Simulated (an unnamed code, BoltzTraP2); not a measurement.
# Strain and the band edges of Sr2TeSe (invented, alpha-NaFeO2 type)

Wanted: volume and shear deformation potentials of Sr2TeSe (invented, alpha-NaFeO2 type), with elastic constants from the same runs. The cell was relaxed beforehand at this level; its volume lies 2.0 % under that of the starting entry.

Method: DFT PBE, scalar-relativistic, plane waves, PAW, in the unnamed code.

## 1. The structure

The structure is trigonal, space group R-3m (No. 166). The conventional cell has a = 4.594 Å, b = 4.594 Å, c = 22.605 Å, α = 90.00°, β = 90.00°, γ = 120.00°. Se has 6 Sr at 3.19 Å nearest. Nearest to Te lie 6 Sr at 3.32 Å. Sr has 3 Se at 3.19 Å and 3 Te at 3.32 Å nearest. Farther neighbours and most contacts between anions are not listed.

Structure file:

```cif
data_structure
_symmetry_space_group_name_H-M 'P 1'
_symmetry_Int_Tables_number 1
_cell_length_a 7.9883
_cell_length_b 7.9883
_cell_length_c 7.9883
_cell_angle_alpha 33.423
_cell_angle_beta 33.423
_cell_angle_gamma 33.423
_cell_volume 137.73
loop_
_atom_site_label
_atom_site_type_symbol
_atom_site_fract_x
_atom_site_fract_y
_atom_site_fract_z
_atom_site_occupancy
Se1 Se 0.00000 0.00000 0.00000 1
Te2 Te 0.50000 0.50000 0.50000 1
Sr3 Sr 0.25500 0.25500 0.25500 1
Sr4 Sr 0.74500 0.74500 0.74500 1
```

## 2. Tighter thresholds

The runs that follow take small differences, which need a base closer to rest than an ordinary relaxation gives.

File input.yaml:

```yaml
crystal:
  lattice:
    - [2.2970300085, 1.3261908938, 7.5351103158]
    - [-2.2970300085, 1.3261908938, 7.5351103158]
    - [0.0, -2.6523817875, 7.5351103158]
  atoms:
    - { symbol: Se, position: [1.0, 0.0, 0.0] }
    - { symbol: Te, position: [0.5, 0.5, 0.5] }
    - { symbol: Sr, position: [0.2550048607, 0.2550048607, 0.2550048607] }
    - { symbol: Sr, position: [0.7449951393, 0.7449951393, 0.7449951393] }
kpoints:
  mp_grid: { grid: [9, 9, 9] }
hamiltonian:
  xc: pbe
scf:
  occupations: { method: fixed }
output:
  forces: true
  stress: true
  eigenvalues: true
relax:
  adjacent_minimum: "off"
  f_tol: 0.001
  max_steps: 60
  cell: { stress_tol: 0.01 }
```

The run is started by

```console
> dft run input.yaml --threads 2 --pin off --max-ram 5120MiB --backend cpu --events-out ev --progress --plain --runs-dir out
```

Numbers of over 12 decimals in the logs are rounded to 6 here.

Log:

```text
[...]
cell:  # Å, volume = 137.7253 Å³
    - [2.297030, 1.326191, 7.535110]
    - [-2.297030, 1.326191, 7.535110]
    - [0.0, -2.652382, 7.535110]
  atoms:
    - { symbol: Se, position: [1.000000, 0.0, -5.551115123125783e-17] }
    - { symbol: Te, position: [0.5, 0.5, 0.5] }
    - { symbol: Sr, position: [0.255005, 0.255005, 0.2550048607] }
    - { symbol: Sr, position: [0.7449951393, 0.7449951393, 0.744995] }
[key lines of the parts left out:]
SCF converged after 6 iterations
Free energy (F): -19545.063191 eV
Fermi energy:    6.611460 eV
P = ⅓ Tr σ = -0.0030 GPa (-0.030 kbar)
```

The job ended after 6.9 s (2 threads of AMD EPYC 9R45, shared host; peak memory 0.66 GiB; 13 s of CPU time).

Little changed from the start: no atom moved by 0.005 Å and no cell edge by 0.1 %.

Numbers from this step:

| Item | Value |
| --- | --- |
| free energy | -19545.0632 eV |
| pressure | -0.002988 GPa |
| energy per atom | -4886.2658 eV |
| volume per atom | 34.43 Å³ |
| VBM k | 0, 0, 0 |
| CBM k | 0.1111, -0.4444, -0.4444 |
| gap on the ground-state mesh | 1.858 eV |
| direct gap on the ground-state mesh | 2.473 eV |

## 3. Curvature at the band edges

The curvature is taken from levels at small steps around each extremum, in 13 directions and at two step lengths.

input.yaml, the sections that differ from step 2:

```yaml
scf:
  occupations: { method: gaussian, width: 0.01 }
  n_extra_bands: 10
output:
  eigenvalues: true
  eigenstates:
    kpoints:
      - [0.0, -0.5, -0.5]
      - [0.002924669, -0.502924669, -0.5]
      - [0.001688559, -0.498311441, -0.503377117]
      - [0.009594, -0.490406, -0.490406]
      - [0.003262045, -0.500874062, -0.502387983]
      - [0.000874062, -0.503262045, -0.497612017]
      - [0.008852036, -0.495284071, -0.493216017]
      - [-0.004715929, -0.508852036, -0.506783983]
      [... 151 more points cut here ...]
checkpoint:
  read: start.run
  write: ck
  compress: false
  write_wavefunctions: false
  write_every: 100000
# crystal, kpoints, hamiltonian: as in step 2
# relax: removed
```

Log:

```text
Warning: checkpoint.read: basis.xc_grid differs: saved 2, current 1 (points along each axis for each point of the dense box; where the key is left out runs that use forces, runs that use the stress, dielectric runs by a finite field, finite-displacement phonons, runs of phonons.displacement_patterns under a GGA or a meta-GGA, phonons by method: dfpt, dielectric runs by the response, runs on support functions, runs on [...]
[...]
--- Band table (eV; the first three rows and the last of 85) ---
  k-point 0: bands = [... 22 lower, 5.2583, 6.4092, 6.6115, 6.6115, 9.1121, 10.0857, 10.0916, 10.0916, ... 6 higher]
  k-point 1: bands = [... 22 lower, 5.2635, 6.0833, 6.2990, 6.4991, 9.4972, 9.9599, 10.3528, 10.3711, ... 6 higher]
  k-point 2: bands = [... 22 lower, 5.2717, 5.3781, 5.9896, 6.2632, 9.6846, 10.1011, 10.7667, 10.9583, ... 6 higher]
  k-point 84: bands = [... 22 lower, 5.3985, 5.5553, 6.1024, 6.2470, 9.7393, 10.0692, 10.7268, 10.7415, ... 6 higher]
[key lines of the parts left out:]
SCF converged after 3 iterations
Free energy (F): -19545.063204 eV
Fermi energy:    7.540639 eV
```

The job ended after 6.8 s (2 threads; peak memory 0.7 GiB; 13 s of CPU time).

This step gave:

| Item | Value |
| --- | --- |
| gap | 1.825 eV |
| least direct gap at the extrema | 2.450 eV |

Principal masses from central differences at 0.008 and 0.03 1/Å; none where several bands meet, where no mass tensor could be fitted or where the gap at the point is too small for a parabola. Band extrema:

| band | point | k1 | k2 | k3 | valleys in the zone | degeneracy | E - E_VBM (eV) | direct gap there (eV) | m1 (m_e) | m2 (m_e) | m3 (m_e) | DOS mass of one valley (m_e) | conductivity mass (m_e) | non-parabolicity (1/eV) |
| --- | --- | --- | --- | --- | --- | --- | --- | --- | --- | --- | --- | --- | --- | --- |
| conduction | F | 0 | -0.5 | -0.5 | 3 | 1 | 1.825 | 2.45 | 0.273 | 0.283 | 1.3 | 0.465 | 0.376 | - |
| conduction | Γ | 0 | 0 | 0 | 1 | 1 | 2.501 | 2.501 | 0.193 | 0.22 | 0.22 | 0.211 | 0.21 | - |
| valence | Γ | 0 | 0 | 0 | 1 | 2 | 0 | 2.501 | - | - | - | - | - | - |

The refined gap is 1.825 eV, 34 meV under the value on the ground-state mesh, which misses an extremum. Spin–orbit coupling is left out, and with these heavy atoms it can move the edges and change the masses.

## 4. Strained cell: uniform, +0.5 %

Uniform scaling of the cell gives the volume potentials and the stiffness against it.

The cell differs from the one that the last finished run ended in (a 7.988 → 8.028 Å, b 7.988 → 8.028 Å, c 7.988 → 8.028 Å).

File input.yaml:

```yaml
crystal:
  lattice:
    - [2.3085151586, 1.3328218482, 7.5727858674]
    - [-2.3085151586, 1.3328218482, 7.5727858674]
    - [0.0, -2.6656436964, 7.5727858674]
  atoms:
    - { symbol: Se, position: [1.0, 0.0, 0.0] }
    - { symbol: Te, position: [0.5, 0.5, 0.5] }
    - { symbol: Sr, position: [0.2550048607, 0.2550048607, 0.2550048607] }
    - { symbol: Sr, position: [0.7449951393, 0.7449951393, 0.7449951393] }
kpoints:
  mp_grid: { grid: [6, 6, 6] }
hamiltonian:
  xc: pbe
scf:
  occupations: { method: gaussian, width: 0.01 }
  n_extra_bands: 8
output:
  forces: true
  stress: true
  eigenvalues: true
  eigenstates:
    kpoints:
      - [0.0, 0.5, 0.5]
      - [0.5, 0.0, 0.5]
      - [0.5, 0.5, 0.0]
      - [0.0, 0.0, 0.0]
      - [0.0, 0.0, 0.0]
  write_potential: true
  volumetric_format: npy
relax:
  adjacent_minimum: "off"
  f_tol: 0.002
  max_steps: 30
```

Log:

```text
[...]
--- Relaxed structure (3 steps of the walk, 2 accepted, 0 SCFs on fresh bases) ---
  F+E_penalty+E_count = -19545.05897381 eV   max|allowed force component| = 2.317e-5 eV/Å
  atoms:
    - { symbol: Se, position: [1.0, 5.551115123125783e-17, 0.0] }
    - { symbol: Te, position: [0.5, 0.5, 0.5] }
    - { symbol: Sr, position: [0.254958, 0.254958, 0.254958] }
    - { symbol: Sr, position: [0.745042, 0.745042, 0.745042] }
[key lines of the parts left out:]
SCF converged after 5 iterations
Free energy (F): -19545.058974 eV
Fermi energy:    7.380983 eV
P = ⅓ Tr σ = -0.5262 GPa (-5.262 kbar)
```

Run time: 4.3 s. Hardware: 2 threads; peak memory 0.55 GiB.

No atom moved by 0.005 Å in the relaxation.

From the run's Fermi level; bands 1 to 26 are filled. Levels at the listed points:

| k1 | k2 | k3 | band 24 (eV) | band 25 (eV) | band 26 (eV) | band 27 (eV) | band 28 (eV) | band 29 (eV) |
| --- | --- | --- | --- | --- | --- | --- | --- | --- |
| 0 | 0.5 | 0.5 | -2.145 | -1.734 | -1.544 | 0.93 | 2.997 | 3.392 |
| 0.5 | 0 | 0.5 | -2.145 | -1.734 | -1.544 | 0.93 | 2.997 | 3.392 |
| 0.5 | 0.5 | 0 | -2.145 | -1.734 | -1.544 | 0.93 | 2.997 | 3.392 |
| 0 | 0 | 0 | -1.128 | -0.93 | -0.93 | 1.515 | 2.552 | 2.56 |
| 0 | 0 | 0 | -1.128 | -0.93 | -0.93 | 1.515 | 2.552 | 2.56 |

The pressure is -0.53 GPa.

## 5. Strained cell: uniform, -0.5 %

The opposite sign, so that central differences cancel the even orders.

The cell differs from the one that the last finished run ended in (a 8.028 → 7.948 Å, b 8.028 → 7.948 Å, c 8.028 → 7.948 Å).

input.yaml: that of step 4 with these lines changed.

```diff
@@ -2,5 +2,5 @@
   lattice:
-    - [2.3085151586, 1.3328218482, 7.5727858674]
-    - [-2.3085151586, 1.3328218482, 7.5727858674]
-    - [0.0, -2.6656436964, 7.5727858674]
+    - [2.2855448585, 1.3195599393, 7.4974347642]
+    - [-2.2855448585, 1.3195599393, 7.4974347642]
+    - [0.0, -2.6391198786, 7.4974347642]
   atoms:
```

Log:

```text
[...]
Crystal: 4 atoms, lattice volume = 135.670 Å³
Basis set: ecut = 420 eV, 2701 PW (Γ), FFT grids on a1−a2, a2, −a2+a3, exchange–correlation on 64×108×64 points (8 copies of the dense FFT grid, shifted against one another)
Bands: 34, of which v1, the nominal top of the filled ones, is band 26 counted from 1 (25 counted from 0)
Symmetry: 12 space group operations
[...]
--- Relaxed structure (3 steps of the walk, 2 accepted, 0 SCFs on fresh bases) ---
  F+E_penalty+E_count = -19545.05885047 eV   max|allowed force component| = 3.815e-5 eV/Å
  atoms:
    - { symbol: Se, position: [1.0, 0.0, 5.551115123125783e-17] }
    - { symbol: Te, position: [0.500000, 0.500000, 0.5] }
    - { symbol: Sr, position: [0.255049, 0.255049, 0.255049] }
    - { symbol: Sr, position: [0.744951, 0.744951, 0.744951] }
[key lines of the parts left out:]
SCF converged after 5 iterations
Free energy (F): -19545.058850 eV
Fermi energy:    7.670131 eV
P = ⅓ Tr σ = 0.5642 GPa (5.642 kbar)
```

Elapsed: 4.2 s, on 2 threads; peak memory 0.55 GiB; 8.1 s of CPU time.

Hardly anything moved in the relaxation; the energy changed by under 0.2 meV an atom.

From the run's Fermi level; bands 1 to 26 are filled. Levels at the listed points:

```
 k1   k2   k3  band 24 (eV)  band 25 (eV)  band 26 (eV)  band 27 (eV)  band 28 (eV)  band 29 (eV)
  0  0.5  0.5        -2.173         -1.72        -1.529        0.8937         3.086          3.53
0.5    0  0.5        -2.173         -1.72        -1.529        0.8937         3.086          3.53
0.5  0.5    0        -2.173         -1.72        -1.529        0.8937         3.086          3.53
  0    0    0          -1.1       -0.8937       -0.8937         1.663         2.571         2.574
  0    0    0          -1.1       -0.8937       -0.8937         1.663         2.571         2.574
```

The pressure is 0.56 GPa.

## 6. Strained cell: along x, +0.5 %

A stretch along x gives the potentials and stresses for that axis.

The cell differs from the one that the last finished run ended in (a 7.948 → 7.992 Å, b 7.948 → 7.992 Å, c 7.948 → 7.988 Å).

input.yaml: that of step 5 with these lines changed.

```diff
@@ -2,5 +2,5 @@
   lattice:
-    - [2.2855448585, 1.3195599393, 7.4974347642]
-    - [-2.2855448585, 1.3195599393, 7.4974347642]
-    - [0.0, -2.6391198786, 7.4974347642]
+    - [2.3085151586, 1.3261908938, 7.5351103158]
+    - [-2.3085151586, 1.3261908938, 7.5351103158]
+    - [0.0, -2.6523817875, 7.5351103158]
   atoms:
```

Log:

```text
[...]
Crystal: 4 atoms, lattice volume = 138.414 Å³
Basis set: ecut = 420 eV, 2725 PW (Γ), FFT grids on a1−a2, a2, −a2+a3, exchange–correlation on 64×108×64 points (8 copies of the dense FFT grid, shifted against one another)
Bands: 34, of which v1, the nominal top of the filled ones, is band 26 counted from 1 (25 counted from 0)
Symmetry: 4 space group operations
[...]
--- Relaxed structure (3 steps of the walk, 3 accepted, 0 SCFs on fresh bases) ---
  F+E_penalty+E_count = -19545.06174340 eV   max|allowed force component| = 2.778e-4 eV/Å
  atoms:
    - { symbol: Se, position: [1.0, 5.551115123125783e-17, -5.551115123125783e-17] }
    - { symbol: Te, position: [0.500000, 0.500000, 0.500000] }
    - { symbol: Sr, position: [0.254795, 0.254795, 0.255392] }
    - { symbol: Sr, position: [0.745205, 0.745205, 0.744608] }
[key lines of the parts left out:]
SCF converged after 4 iterations
Free energy (F): -19545.061743 eV
Fermi energy:    7.477740 eV
P = ⅓ Tr σ = -0.1783 GPa (-1.783 kbar)
```

Wall time 7.6 s (2 threads); peak memory 0.64 GiB; 15 s of CPU time.

Hardly anything moved in the relaxation; the energy changed by under 0.2 meV an atom.

From the run's Fermi level; bands 1 to 26 are filled. Levels at the listed points:

```csv
k1,k2,k3,band 24 (eV),band 25 (eV),band 26 (eV),band 27 (eV),band 28 (eV),band 29 (eV)
0,0.5,0.5,-2.145,-1.729,-1.538,0.9172,3.03,3.438
0.5,0,0.5,-2.145,-1.729,-1.538,0.9172,3.03,3.438
0.5,0.5,0,-2.155,-1.722,-1.564,0.9156,3.022,3.431
0,0,0,-1.113,-0.9345,-0.9156,1.563,2.539,2.566
0,0,0,-1.113,-0.9345,-0.9156,1.563,2.539,2.566
```

## 7. Strained cell: along x, -0.5 %

The opposite sign, so that central differences cancel the even orders.

The cell differs from the one that the last finished run ended in (γ 33.6 → 33.3°; other edges change by under 0.2 %).

input.yaml: that of step 6 with these lines changed.

```diff
@@ -2,4 +2,4 @@
   lattice:
-    - [2.3085151586, 1.3261908938, 7.5351103158]
-    - [-2.3085151586, 1.3261908938, 7.5351103158]
+    - [2.2855448585, 1.3261908938, 7.5351103158]
+    - [-2.2855448585, 1.3261908938, 7.5351103158]
     - [0.0, -2.6523817875, 7.5351103158]
```

Log:

```text
[...]
Crystal: 4 atoms, lattice volume = 137.037 Å³
Basis set: ecut = 420 eV, 2713 PW (Γ), FFT grids on a1−a2, a2, −a2+a3, exchange–correlation on 64×108×64 points (8 copies of the dense FFT grid, shifted against one another)
Bands: 34, of which v1, the nominal top of the filled ones, is band 26 counted from 1 (25 counted from 0)
Symmetry: 4 space group operations
[...]
--- Relaxed structure (3 steps of the walk, 3 accepted, 0 SCFs on fresh bases) ---
  F+E_penalty+E_count = -19545.06170419 eV   max|allowed force component| = 8.443e-4 eV/Å
  atoms:
    - { symbol: Se, position: [1.0, 5.551115123125783e-17, 5.551115123125783e-17] }
    - { symbol: Te, position: [0.5, 0.5, 0.500000] }
    - { symbol: Sr, position: [0.255210, 0.255210, 0.254608] }
    - { symbol: Sr, position: [0.744790, 0.744790, 0.745392] }
[key lines of the parts left out:]
SCF converged after 4 iterations
Free energy (F): -19545.061704 eV
Fermi energy:    7.579954 eV
P = ⅓ Tr σ = 0.1846 GPa (1.846 kbar)
```

Wall time 7.8 s (2 threads); peak memory 0.64 GiB; 15 s of CPU time.

Hardly anything moved in the relaxation; the energy changed by under 0.2 meV an atom.

From the run's Fermi level; bands 1 to 26 are filled. Levels at the listed points:

```csv
k1,k2,k3,band 24 (eV),band 25 (eV),band 26 (eV),band 27 (eV),band 28 (eV),band 29 (eV)
0,0.5,0.5,-2.182,-1.735,-1.545,0.8983,3.044,3.473
0.5,0,0.5,-2.182,-1.735,-1.545,0.8983,3.044,3.473
0.5,0.5,0,-2.172,-1.742,-1.518,0.8997,3.052,3.481
0,0,0,-1.125,-0.9178,-0.8983,1.604,2.546,2.553
0,0,0,-1.125,-0.9178,-0.8983,1.604,2.546,2.553
```

## 8. Strained cell: along z, +0.5 %

A stretch along z gives the potentials and stresses for that axis.

The cell differs from the one that the last finished run ended in (a 7.985 → 8.024 Å, b 7.985 → 8.024 Å, c 7.988 → 8.024 Å).

input.yaml: that of step 7 with these lines changed.

```diff
@@ -2,5 +2,5 @@
   lattice:
-    - [2.2855448585, 1.3261908938, 7.5351103158]
-    - [-2.2855448585, 1.3261908938, 7.5351103158]
-    - [0.0, -2.6523817875, 7.5351103158]
+    - [2.2970300085, 1.3261908938, 7.5727858674]
+    - [-2.2970300085, 1.3261908938, 7.5727858674]
+    - [0.0, -2.6523817875, 7.5727858674]
   atoms:
```

Log:

```text
[...]
Crystal: 4 atoms, lattice volume = 138.414 Å³
Basis set: ecut = 420 eV, 2719 PW (Γ), FFT grids on a1−a2, a2, −a2+a3, exchange–correlation on 64×108×64 points (8 copies of the dense FFT grid, shifted against one another)
Bands: 34, of which v1, the nominal top of the filled ones, is band 26 counted from 1 (25 counted from 0)
Symmetry: 12 space group operations
[...]
--- Relaxed structure (3 steps of the walk, 2 accepted, 0 SCFs on fresh bases) ---
  F+E_penalty+E_count = -19545.06176168 eV   max|allowed force component| = 1.390e-5 eV/Å
  atoms:
    - { symbol: Se, position: [1.000000, -5.551115123125783e-17, -1.1102230246251565e-16] }
    - { symbol: Te, position: [0.500000, 0.500000, 0.500000] }
    - { symbol: Sr, position: [0.254981, 0.254981, 0.254981] }
    - { symbol: Sr, position: [0.745019, 0.745019, 0.745019] }
[key lines of the parts left out:]
SCF converged after 4 iterations
Free energy (F): -19545.061762 eV
Fermi energy:    7.481805 eV
P = ⅓ Tr σ = -0.1798 GPa (-1.798 kbar)
```

Elapsed: 3.9 s, on 2 threads; peak memory 0.55 GiB; 7.5 s of CPU time.

(Continued in part 2 of 2.)

[Launcher and loader lines and one remark on files are left out of these logs.]

[Logs are printed without paths, hosts, clocks, repeated set-up lines and the standing remarks that a program may print on its own settings, such as how far it seeks lower states.]

[Hosts, paths, dates, database ids (printed as entryN), source tags and the programs' standing remarks are cut or masked in the printed files.]
